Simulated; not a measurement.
# Surface bands of Ge(111)-(1x1)-Bi, H3 site, H below

Which states of Ge(111)-(1x1)-Bi, H3 site, H below live at the surface?

Main program and level: unnamed code; plane-wave DFT, PBE, built-in PAW, in the first sound run; inputs show where later runs differ.

## 1. The structure

The cell holds 12 atoms: 1 H, 10 Ge and 1 Bi. Its edges and angles: a = 4.002 Å, b = 4.002 Å, c = 34.888 Å, α = 90.0°, β = 90.0°, γ = 120.0°. Vacuum lies along c.

## 2. Relaxation

The structure is relaxed first, because levels and dipoles at a surface follow the positions of the outer atoms.

The input, input.yaml:

```yaml
crystal:
  lattice:
    - [4.00222438, 0.0, 0.0]
    - [-2.00111219, 3.46602799, 0.0]
    - [0.0, 0.0, 34.8881607254]
  atoms:
    - { symbol: H, position: [0.0, 0.0, 0.2579671675] }
    - { symbol: Ge, position: [0.0, 0.0, 0.3009616954] }
    - { symbol: Ge, position: [0.66666667, 0.33333333, 0.3243779665] }
    - { symbol: Ge, position: [0.66666667, 0.33333333, 0.3946267799] }
    - { symbol: Ge, position: [0.33333333, 0.66666667, 0.418043051] }
    - { symbol: Ge, position: [0.33333333, 0.66666667, 0.4882918644] }
    - { symbol: Ge, position: [0.0, 0.0, 0.5117081356] }
    - { symbol: Ge, position: [0.0, 0.0, 0.581956949] }
    - { symbol: Ge, position: [0.66666667, 0.33333333, 0.6053732201] }
    - { symbol: Ge, position: [0.66666667, 0.33333333, 0.6756220335] }
    - { symbol: Ge, position: [0.33333333, 0.66666667, 0.6990383046] }
    - { symbol: Bi, position: [0.0, 0.0, 0.7420328325] }
kpoints:
  mp_grid: { grid: [12, 12, 1] }
hamiltonian:
  xc: pbe
scf:
  occupations: { method: fermi_dirac, width: 0.1 }
  convergence: { dr2_threshold: 1.0e-08 }
efield:
  axis: 3
  dipole_correction: true
  ramp_position: 0.97
  ramp_width: 0.06
relax:
  f_tol: 0.01
  max_steps: 60
  constraints: [{ sites: [1, 2, 3, 4] }]
output:
  write_potential: true
  write_density: true
  volumetric_format: npy
```

Command:

```console
> dft run input.yaml --threads 4 --pin off --max-ram 12288MiB --backend cpu --events-out ev --progress --plain --runs-dir out
```

Numbers of over 12 decimals in the logs are rounded to 6 here.

Output:

```text
Engine: dft, aarch64-unknown-linux-gnu
Pseudopotentials: kind: paw
Pseudopotential: H, paw, valence charge 1, recommended cutoff 420 eV (normal), H.paw
Pseudopotential: Ge, paw, valence charge 14, recommended cutoff 420 eV (normal), Ge.paw
Pseudopotential: Bi, paw, valence charge 15, recommended cutoff 420 eV (normal), Bi.paw
Functional definition: PBE
  parameter kappa = 0.804
  parameter beta = 0.066725
  exchange = pbe_x(kappa = kappa, mu = beta*pi^2/3)
  correlation = pbe_c(beta = beta)
Crystal: 12 atoms, lattice volume = 483.962 Å³
Basis set: ecut = 420 eV, 9513 PW (Γ), exchange–correlation on 54×54×480 points (8 copies of the dense FFT grid, shifted against one another)
Bands: 94, of which v1, the nominal top of the filled ones, is band 78 counted from 1 (77 counted from 0)
Symmetry: 6 space group operations
Space group: P3m1 (ITA 156), of the structure as read, at distance tolerance 7.9e-5 Å
k-points: 19 of 144 (time reversal used)
Non-local potential: H, projectors of the file, l = 0: 2, l = 1: 1
Non-local potential: Ge, projectors of the file, l = 0: 2, l = 1: 2, l = 2: 3, l = 3: 1
Non-local potential: Bi, projectors of the file, l = 0: 2, l = 1: 2, l = 2: 2, l = 3: 2
PAW form: soft (Blöchl's): semilocal exchange-correlation on the pseudo side does not see the compensation charge
PAW one-centre angular grid: H, 110 points (default); XC on 64 Gauss nodes
PAW one-centre angular grid: Ge, 590 points (default); XC on 64 Gauss nodes
PAW one-centre angular grid: Bi, 590 points (default); XC on 64 Gauss nodes
Initial density: superposition of atomic densities (neutral atoms: chi_scale 0, normalization atom), corrected by the library's trained network
Initial wavefunctions: pseudopotential atomic-orbital guess
Functional: x = pbe(κ = 0.804, μ = 0.219515), c = pbe(β = 0.066725)
SCF iter   1: F=—  HF=-55359.906589 eV  |F-HF|=—  |Δ(HF+E_count)|=         —  Δρ=2.36e-3  dr2=4.12e-1  ethr=1.77e-3  p=0.038 e·Å  D=1.41e-2 V/Å  ΔV_dip=-0.49 eV  dr2_dipole=6.61e-2  V_vac-E_F(+/−)=3.51/4.00 eV  ⟨swp⟩=7.1  Hψ=6880  notcnv=0  defer=23
efield: sawtooth ramp at fractional position 0.9700 (set: `efield.ramp_position`, or a place that a band, a saddle search or an elastic batch's reference lends), width 0.0600; the density the first Hamiltonian is built on has a dipole p = 0.038 e·Å; the dipole correction subtracts the counter field D = 1.41e-2 V/Å, which shifts the + side's vacuum level by -0.49 eV against the − side's; the planar-averaged density in the ramp window peaks in size at 2.4e-5 e/Å³
preconditioner: auto → LDOS  [insulator: Δε(μ)=0.234 eV  Ē_g=22.072 eV  σ=0.100 eV  W_gap=0.53  n_scr=114 (ndim 8)  ℏωp=21.1 eV  f_vac=0.462  D(μ)=1.47/eV (n_scr^D=8)  ε∞_Penn≈1.9  β→1.0]
SCF iter   2: F=—  HF=-55359.914897 eV  |F-HF|=—  |Δ(HF+E_count)|=   8.31e-3  Δρ=2.67e-3  dr2=4.44e-1  ethr=2.64e-4  p=0.056 e·Å  D=2.08e-2 V/Å  ΔV_dip=-0.73 eV  dr2_dipole=2.04e-1  V_vac-E_F(+/−)=4.05/4.78 eV  ⟨swp⟩=2.9  Hψ=2951  notcnv=0  defer=67
SCF iter   3: F=—  HF=-55359.868557 eV  |F-HF|=—  |Δ(HF+E_count)|=   4.63e-2  Δρ=6.79e-4  dr2=7.21e-3  ethr=2.64e-4  p=0.015 e·Å  D=5.46e-3 V/Å  ΔV_dip=-0.19 eV  dr2_dipole=7.33e-4  V_vac-E_F(+/−)=3.99/4.18 eV  ⟨swp⟩=2.8  Hψ=2479  notcnv=0  defer=68
SCF iter   4: F=—  HF=-55359.868409 eV  |F-HF|=—  |Δ(HF+E_count)|=   1.48e-4  Δρ=3.29e-4  dr2=3.13e-3  ethr=4.62e-6  p=0.016 e·Å  D=6.04e-3 V/Å  ΔV_dip=-0.21 eV  dr2_dipole=2.08e-4  V_vac-E_F(+/−)=4.03/4.24 eV  ⟨swp⟩=3.0  Hψ=4106  notcnv=0  defer=58
SCF iter   5: F=—  HF=-55359.867915 eV  |F-HF|=—  |Δ(HF+E_count)|=   4.94e-4  Δρ=1.22e-4  dr2=3.95e-4  ethr=2.01e-6  p=0.009 e·Å  D=3.19e-3 V/Å  ΔV_dip=-0.11 eV  dr2_dipole=1.63e-4  V_vac-E_F(+/−)=4.07/4.18 eV  ⟨swp⟩=2.0  Hψ=1988  notcnv=0  defer=58
SCF iter   6: F=—  HF=-55359.867882 eV  |F-HF|=—  |Δ(HF+E_count)|=   3.31e-5  Δρ=5.66e-5  dr2=8.12e-5  ethr=2.53e-7  p=0.007 e·Å  D=2.66e-3 V/Å  ΔV_dip=-0.09 eV  dr2_dipole=5.77e-5  V_vac-E_F(+/−)=4.09/4.18 eV  ⟨swp⟩=2.0  Hψ=1967  notcnv=0  defer=58
SCF iter   7: F=—  HF=-55359.867573 eV  |F-HF|=—  |Δ(HF+E_count)|=   3.09e-4  Δρ=1.98e-5  dr2=6.07e-6  ethr=5.21e-8  p=0.006 e·Å  D=2.17e-3 V/Å  ΔV_dip=-0.08 eV  dr2_dipole=1.94e-6  V_vac-E_F(+/−)=4.10/4.18 eV  ⟨swp⟩=2.0  Hψ=2076  notcnv=0  defer=58
SCF iter   8: F=—  HF=-55359.867633 eV  |F-HF|=—  |Δ(HF+E_count)|=   6.01e-5  Δρ=8.61e-6  dr2=1.08e-6  ethr=3.89e-9  p=0.005 e·Å  D=2.05e-3 V/Å  ΔV_dip=-0.07 eV  dr2_dipole=5.27e-7  V_vac-E_F(+/−)=4.10/4.18 eV  ⟨swp⟩=2.0  Hψ=2293  notcnv=0  defer=59
SCF iter   9: F=—  HF=-55359.867634 eV  |F-HF|=—  |Δ(HF+E_count)|=   6.22e-7  Δρ=2.67e-6  dr2=6.14e-8  ethr=6.92e-10  p=0.005 e·Å  D=2.03e-3 V/Å  ΔV_dip=-0.07 eV  dr2_dipole=7.25e-9  V_vac-E_F(+/−)=4.10/4.18 eV  ⟨swp⟩=2.0  Hψ=2075  notcnv=0  defer=59
SCF iter  10: F=-55359.867634 eV  HF=-55359.867634 eV  |F-HF|=1.07e-8  |Δ(HF+E_count)|=   1.54e-7  Δρ=7.92e-7  dr2=3.19e-9  ethr=6.41e-12  p=0.005 e·Å  D=2.03e-3 V/Å  ΔV_dip=-0.07 eV  dr2_dipole=1.28e-10  V_vac-E_F(+/−)=4.10/4.18 eV  ⟨swp⟩=10.2  Hψ=12635  notcnv=0
SCF 1 converged in 10 iterations: F = -55359.867634 eV  dr2 = 3.19e-9
  greatest PAW one-centre occupation: 0.998 electrons in one spin orbital (limit 2), on the Ge atom at site 9 (counted from 0), in its partial waves of l = 2
relax step   1: F+E_penalty+E_count = -55359.86763388 eV  Δ(F+E_penalty+E_count) = +0.000e0 eV  max|allowed force component| = 2.410e0 eV/Å  Δτ_max = 0.0000 Å  (10 SCF iters, accepted)
Initial density: handed on by an earlier stage of this run
Initial wavefunctions: those handed on with the density
iter 1 solved again at ethr=1.53e-5 eV; its pass at ethr=3.10e-3 eV (dr2=2.39e-2 eV) is discarded
SCF iter   1: F=—  HF=-55360.358978 eV  |F-HF|=—  |Δ(HF+E_count)|=         —  Δρ=2.39e-3  dr2=2.35e-2  ethr=1.53e-5  p=0.005 e·Å  D=2.03e-3 V/Å  ΔV_dip=-0.07 eV  dr2_dipole=8.77e-4  V_vac-E_F(+/−)=4.16/4.24 eV  ⟨swp⟩=2.6  Hψ=6654  notcnv=0  defer=43
efield: sawtooth ramp at fractional position 0.9700 (set: `efield.ramp_position`, or a place that a band, a saddle search or an elastic batch's reference lends), width 0.0600; the density the first Hamiltonian is built on has a dipole p = 0.005 e·Å; the dipole correction subtracts the counter field D = 2.03e-3 V/Å, which shifts the + side's vacuum level by -0.07 eV against the − side's; the planar-averaged density in the ramp window peaks in size at 1.1e-5 e/Å³
preconditioner: auto → LDOS  [metal: Δε(μ)=0.054 eV  Ē_g=22.045 eV  σ=0.100 eV  W_gap=0.13  n_scr=114 (ndim 8)  ℏωp=21.1 eV  f_vac=0.455  D(μ)=2.14/eV (n_scr^D=8)  β→1.0]
[...]
relax step   5: F+E_penalty+E_count = -55360.84046400 eV  Δ(F+E_penalty+E_count) = -7.181e-2 eV  max|allowed force component| = 1.404e-1 eV/Å  Δτ_max = 0.1947 Å  (10 SCF iters, accepted)
[...]
relax step   6: F+E_penalty+E_count = -55360.87869670 eV  Δ(F+E_penalty+E_count) = -3.823e-2 eV  max|allowed force component| = 5.112e-2 eV/Å  Δτ_max = 0.1935 Å  (10 SCF iters, accepted)
[...]
relax step   7: F+E_penalty+E_count = -55360.88416500 eV  Δ(F+E_penalty+E_count) = -5.468e-3 eV  max|allowed force component| = 2.831e-2 eV/Å  Δτ_max = 0.0941 Å  (10 SCF iters, accepted)
[...]
relax step   8: F+E_penalty+E_count = -55360.88428219 eV  Δ(F+E_penalty+E_count) = -1.172e-4 eV  max|allowed force component| = 1.760e-2 eV/Å  Δτ_max = 0.0085 Å  (7 SCF iters, accepted)
SCF iter   1: F=—  HF=-55360.884663 eV  |F-HF|=—  |Δ(HF+E_count)|=         —  Δρ=1.14e-4  dr2=1.30e-4  ethr=3.69e-7  p=-0.003 e·Å  D=-1.16e-3 V/Å  ΔV_dip=0.04 eV  dr2_dipole=3.42e-6  V_vac-E_F(+/−)=4.36/4.32 eV  ⟨swp⟩=2.6  Hψ=3051  notcnv=0  defer=61
efield: sawtooth ramp at fractional position 0.9700 (set: `efield.ramp_position`, or a place that a band, a saddle search or an elastic batch's reference lends), width 0.0600; the density the first Hamiltonian is built on has a dipole p = -0.003 e·Å; the dipole correction subtracts the counter field D = -1.16e-3 V/Å, which shifts the + side's vacuum level by +0.04 eV against the − side's; the planar-averaged density in the ramp window peaks in size at 1.9e-5 e/Å³
preconditioner: auto → LDOS  [metal: Δε(μ)=0.057 eV  Ē_g=21.896 eV  σ=0.100 eV  W_gap=0.14  n_scr=114 (ndim 8)  ℏωp=21.1 eV  f_vac=0.429  D(μ)=2.55/eV (n_scr^D=10)  β→1.0]
SCF iter   2: F=—  HF=-55360.884653 eV  |F-HF|=—  |Δ(HF+E_count)|=   9.98e-6  Δρ=2.90e-5  dr2=5.84e-6  ethr=8.36e-8  p=-0.003 e·Å  D=-1.12e-3 V/Å  ΔV_dip=0.04 eV  dr2_dipole=2.60e-8  V_vac-E_F(+/−)=4.36/4.32 eV  ⟨swp⟩=2.0  Hψ=2806  notcnv=0  defer=61
SCF iter   3: F=—  HF=-55360.884347 eV  |F-HF|=—  |Δ(HF+E_count)|=   3.05e-4  Δρ=1.55e-5  dr2=4.56e-6  ethr=3.74e-9  p=-0.003 e·Å  D=-1.08e-3 V/Å  ΔV_dip=0.04 eV  dr2_dipole=4.10e-7  V_vac-E_F(+/−)=4.36/4.32 eV  ⟨swp⟩=2.2  Hψ=3050  notcnv=0  defer=61
SCF iter   4: F=—  HF=-55360.884347 eV  |F-HF|=—  |Δ(HF+E_count)|=   5.75e-7  Δρ=5.05e-6  dr2=1.46e-6  ethr=2.93e-9  p=-0.003 e·Å  D=-1.14e-3 V/Å  ΔV_dip=0.04 eV  dr2_dipole=1.56e-7  V_vac-E_F(+/−)=4.36/4.32 eV  ⟨swp⟩=2.0  Hψ=3031  notcnv=0  defer=61
SCF iter   5: F=—  HF=-55360.884347 eV  |F-HF|=—  |Δ(HF+E_count)|=   1.40e-7  Δρ=2.82e-6  dr2=1.19e-7  ethr=9.36e-10  p=-0.003 e·Å  D=-1.09e-3 V/Å  ΔV_dip=0.04 eV  dr2_dipole=2.95e-8  V_vac-E_F(+/−)=4.36/4.32 eV  ⟨swp⟩=2.0  Hψ=1941  notcnv=0  defer=61
SCF iter   6: F=—  HF=-55360.884347 eV  |F-HF|=—  |Δ(HF+E_count)|=   1.65e-8  Δρ=1.39e-6  dr2=4.17e-8  ethr=7.60e-11  p=-0.003 e·Å  D=-1.10e-3 V/Å  ΔV_dip=0.04 eV  dr2_dipole=5.36e-10  V_vac-E_F(+/−)=4.36/4.32 eV  ⟨swp⟩=2.0  Hψ=2085  notcnv=0  defer=61
SCF iter   7: F=-55360.884347 eV  HF=-55360.884347 eV  |F-HF|=2.11e-9  |Δ(HF+E_count)|=  2.33e-10  Δρ=5.01e-7  dr2=3.14e-9  ethr=6.41e-12  p=-0.003 e·Å  D=-1.10e-3 V/Å  ΔV_dip=0.04 eV  dr2_dipole=4.57e-13  V_vac-E_F(+/−)=4.36/4.32 eV  ⟨swp⟩=7.5  Hψ=10758  notcnv=0
SCF 9 converged in 7 iterations: F = -55360.884347 eV  dr2 = 3.14e-9
relax step   9: F+E_penalty+E_count = -55360.88434655 eV  Δ(F+E_penalty+E_count) = -6.436e-5 eV  max|allowed force component| = 1.588e-3 eV/Å  Δτ_max = 0.0058 Å  (7 SCF iters, accepted)
NSCF: frozen V_eff on 19 k-points
the band table was solved once a step of the walk had ended and its energy, with any forces and stress, was formed, with the checks that follow a solve (8286 applications of the Hamiltonian). They found nothing against the state; the energy, forces and stress were not computed again (output.eigenvalues in the input reference)
WARN: The output density's exchange-correlation potential varies sharply where the density is thin. Do not read a vacuum level from v_tot or v_xc, or from such a field of the output density. On a cell that repeats whose density bears no net charge and no dipole along the vacuum's axis use v_es (v_loc + v_h of the components); under efield.dipole_correction with no amplitude use v_es + v_field, which holds any externa [...]
SCF converged after 7 iterations
Free energy (F): -55360.884347 eV
Harris-Foulkes:  -55360.884347 eV  (|F-HF|=2.11e-9)
Internal energy: -55360.802663 eV  (E = F + TS)
E sigma→0 (E₀):  -55360.843505 eV
Entropy (-TS):   -0.081683 eV (-6.807 meV/atom)
Fermi energy:    2.687682 eV
Dipole field:    D = -0.001097 V/Å  (p = -0.002934 e·Å, saw-weighted, corrected)
Work function:   Φ+ = 4.3552 eV   Φ− = 4.3170 eV
Levels:          The Fermi level and band energies are counted from a zero that moves with the ramp; work functions are not
--- Per-component energies (eV) ---
  E_band       = -2503.567570
  E_kinetic    = 1424.233186
  E_local      = -227511.854118  (includes V_loc(G=0)·N_el)
  E_nonlocal   = 4743.932309
  E_hartree    = 111524.694474
  E_xc         = -912.697273
  E_vxc        = -797.397785  (∫ρ·V_xc dr)
  E_paw        = -30860.125819  (= ΣΔE_a)
  E_vpaw       = -3412.026606  (= ΣTr[D̂ρ^β])
  E_aug_tail   = 0.001492  (compensation charges beyond the density's cutoff)
  E_efield     = 0.000002  (sawtooth field / dipole correction)
  E_vefield    = 0.165772  (∫n·V_field dr)
  E_ewald      = 86231.013085
  E_smearing   = -0.081683  (= −TS)
  E_closure    = 0.000000  (closes the sum)
  Σ components = -55360.884347   (vs F -55360.884347, Δ=0.00e0)
--- Forces (eV/Å), atoms counted from 1 ---
  atom   1  H      0.00000000    -0.00000000     0.00001588
  atom   2  Ge     0.00000000     0.00000000    -0.01804194
  atom   3  Ge     0.00000000    -0.00000000    -0.19216819
  atom   4  Ge     0.00000000     0.00000000    -0.08377418
  atom   5  Ge     0.00000000    -0.00000000     0.29364722
  atom   6  Ge     0.00000000     0.00000000     0.00031241
  atom   7  Ge     0.00000000    -0.00000000    -0.00028460
  atom   8  Ge     0.00000000     0.00000000     0.00016324
  atom   9  Ge     0.00000000    -0.00000000    -0.00072417
  atom  10  Ge     0.00000000     0.00000000     0.00158805
  atom  11  Ge     0.00000000    -0.00000000    -0.00050049
  atom  12  Bi     0.00000000    -0.00000000    -0.00023571
  max |Σ_I F_I| component: 2.47e-6 eV/Å
--- Band table (eV; the first three rows and the last of 19) ---
  k-point 0: bands = [... 74 lower, 2.5623, 2.8582, 2.8582, 2.9596, 3.1638, 3.4891, 3.6918, 3.7948, ... 12 higher]
  k-point 1: bands = [... 74 lower, 2.2136, 2.3965, 2.6961, 3.3470, 3.8995, 4.0011, 4.2227, 4.3183, ... 12 higher]
  k-point 2: bands = [... 74 lower, 1.9549, 2.0147, 2.3375, 2.4555, 4.1141, 4.4015, 4.4729, 4.5582, ... 12 higher]
  k-point 18: bands = [... 74 lower, 0.2076, 0.2893, 0.3181, 1.4465, 2.9648, 3.7330, 4.6696, 4.7761, ... 12 higher]
--- Relaxed structure (9 steps of the walk, 9 accepted, 0 SCFs on fresh bases) ---
  F+E_penalty+E_count = -55360.88434655 eV   max|allowed force component| = 1.588e-3 eV/Å
  atoms:
    - { symbol: H, position: [-3.091941504234983e-17, 8.640373098146102e-18, 0.256326] }
    - { symbol: Ge, position: [-2.955454843283061e-17, 9.251858555775899e-18, 0.3009616954] }
    - { symbol: Ge, position: [0.666667, 0.333333, 0.3243779665] }
    - { symbol: Ge, position: [0.666667, 0.333333, 0.3946267799] }
    - { symbol: Ge, position: [0.333333, 0.666667, 0.418043051] }
    - { symbol: Ge, position: [0.333333, 0.666667, 0.489372] }
    - { symbol: Ge, position: [-2.7496802225298766e-17, 1.0173766874598228e-17, 0.514183] }
    - { symbol: Ge, position: [-2.663362151310316e-17, 1.0560487781339494e-17, 0.585470] }
    - { symbol: Ge, position: [0.666667, 0.333333, 0.610632] }
    - { symbol: Ge, position: [0.666667, 0.333333, 0.682375] }
    - { symbol: Ge, position: [0.333333, 0.666667, 0.714579] }
    - { symbol: Bi, position: [-4.104799162630642e-18, 2.0653816425148744e-17, 0.772642] }
```

Elapsed: 3.6 min, on 4 threads of Arm Neoverse V1, shared host; peak memory 1.6 GiB.

Step by step:

```csv
step,energy less that of the first step (eV),largest force component (eV/Å)
1,0.0000,2.4101
2,-0.4880,1.4696
3,-0.7690,0.8842
4,-0.9010,0.3494
5,-0.9728,0.1404
6,-1.0111,0.0511
7,-1.0165,0.0283
8,-1.0166,0.0176
9,-1.0167,0.0016
```

The run keeps the 6 symmetry operations that it works with, so distortions that break them were not tested.

The atoms that moved most (Å):

```
atom     dx     dy      dz  length
Bi12  0.000  0.000   1.068   1.068
Ge11  0.000  0.000   0.542   0.542
Ge10  0.000  0.000   0.236   0.236
 Ge9  0.000  0.000   0.183   0.183
 Ge8  0.000  0.000   0.123   0.123
 Ge7  0.000  0.000   0.086   0.086
  H1  0.000  0.000  -0.057   0.057
 Ge6  0.000  0.000   0.038   0.038
```

This step gave:

| Property | Result |
| --- | --- |
| energy at zero smearing | -55360.8435 eV |
| work function, upper face | 4.355 eV |
| work function, lower face | 4.317 eV |
| dipole along the normal | -0.002934 e·Å |
| step between the vacuum levels | 0.03820 eV |

The relaxation took 9 steps and lowered the energy by 1.0 eV; the largest force on the free atoms ends at 0.0016 eV/Å.

The work function of the upper face is 4.36 eV.

(Continued in part 2 of 3.)

[Logs are printed without paths, hosts, clocks, repeated set-up lines and the standing remarks that a program may print on its own settings, such as how far it seeks lower states.]

[Hosts, paths, dates, database ids (printed as entryN), source tags and the programs' standing remarks are cut or masked in the printed files.]

[Maps of the electrostatic potential energy from the program leave out the sawtooth potential of an applied field or a dipole correction, so their vacuum need not be flat; planar profiles and work functions include it.]
